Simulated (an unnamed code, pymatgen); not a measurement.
**Powder indexing, worked**

A single-phase powder gives the lines below with neutrons of λ = 2.0775 Å (absorption by Ir left out). It contains Ir and Ni.

Calculated pattern (pymatgen): kinematic powder neutron diffraction, constant wavelength, bound coherent scattering lengths of natural elements, Lorentz factor 1/(sin² θ cos θ), nuclear scattering alone, isotropic B of 0.72 Å² (Ir) and 1.44 Å² (Ni). Listed are lines of intensity 0.1 or more between 10° and 150°.

2θ in degrees (relative intensity): 60.597 (100), 71.260 (57), 81.281 (0.1), 91.036 (0.1), 110.944 (67), 121.812 (0.3), 134.172 (0.3)

**Task.** Index the lines, give the cell and say what the absences tell of the space group.

Take 1/d² = (2 sin θ/λ)² for each line. The values are whole multiples N of one number, 0.078629 Å⁻², so the metric is cubic with N = h² + k² + l².

| 2θ (°) | 1/d² (Å⁻²) | N | hkl | a = d√N (Å) |
| --- | --- | --- | --- | --- |
| 60.597 | 0.23589 | 3 | 111 | 3.5662 |
| 71.260 | 0.31452 | 4 | 200 | 3.5662 |
| 81.281 | 0.39315 | 5 | 210 | 3.5662 |
| 91.036 | 0.47177 | 6 | 211 | 3.5662 |
| 110.944 | 0.62903 | 8 | 220 | 3.5662 |
| 121.812 | 0.70766 | 9 | 221, 300 | 3.5662 |
| 134.172 | 0.78629 | 10 | 310 | 3.5662 |

Cell: a = 3.5662 Å; volume 45.4 Å³.

In the true structure no condition holds for general hkl: the lattice is primitive. The space group sets no further condition on zones or rows. Absences alone leave P23, Pm-3, P432, P-43m and Pm-3m; intensities must choose among them. The listed lines don't settle it: they also obey conditions that the true group lacks (for one, h00: h=2n), since the lines that break them are weak, overlapped or out of range. Groups such as P2_13 and P4_232, each with conditions of its own, can't be excluded from this list.

The lines alone don't give the cell's content. In the model, 1 formula unit of Ni3Ir fills the cell, 11.3 Å³ a site, density 13.48 g/cm³.

The structure behind the pattern is Ni₃Ir in Pm-3m (no. 221):

| site | atom | x | y | z |
| --- | --- | --- | --- | --- |
| 1a | Ir | 0 | 0 | 0 |
| 3c | Ni | 1/2 | 1/2 | 0 |

The structure is made up (other elements in a known structure type) and was relaxed with DFT (PBEsol) in that symmetry; it need not be stable.

Wall times of the underlying runs (Ni3Ir), all on 4 threads of Arm Neoverse V1, shared host:

| program | run | level | atoms | k-mesh | cutoff | wall time |
| --- | --- | --- | --- | --- | --- | --- |
| pymatgen | neutron powder pattern | – | – | – | – | 1.7 s |
| unnamed code | cell relaxation | PBEsol, spin-polarised | 4 | 8×8×8 | 420 eV | 21 s |

[A formula made up here can match a known compound.]
